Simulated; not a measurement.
Entries from a set of simulations; values are calculated unless marked as measured.

```xyz
3
Lattice="0.000 2.736 2.736 2.736 0.000 2.736 2.736 2.736 0.000" Properties=species:S:1:pos:R:3 pbc="T T T" subject="AlCo2, from a guessed structure to a relaxed one" method="DFT, PBE, plane-wave PAW, files of the set soft_1, scalar-relativistic, ferromagnetic start, cell and ions relaxed at zero pressure; PAW set soft_1 (and 1 further level or step)" program="unnamed code" settings_of_one_run="cutoff 420 eV, 8×8×8 k-mesh, Fermi-Dirac occupations, smearing width 0.05 eV, collinear spin, PAW set soft 1, starting moments 2 2 0 μB" cost="2 runs, 13 s in all on 4 threads of Arm Neoverse V2, shared host (the runs of this entry)" notes="The run is spin-polarised, with a total moment of 1.84 μB a cell (absolute 2.20). Bands cross the Fermi level, so it is a metal or semimetal at this level." space_group_relaxed="Fm-3m" conventional_cell="a = 5.472, b = 5.472, c = 5.472 Å; α = 90.0°, β = 90.0°, γ = 90.0°" volume_per_atom="13.65 Å³ (guess 13.46)" total_moment="1.84 μB in the cell of 3 atoms"
Co    4.104    4.104    4.104
Co    1.368    1.368    1.368
Al    0.000    0.000    0.000
```

[Logs are printed without paths, hosts, clocks, repeated set-up lines and the standing remarks that a program may print on its own settings, such as how far it seeks lower states.]

[Hosts, paths, dates, database ids (printed as entryN), source tags and the programs' standing remarks are cut or masked in the printed files.]
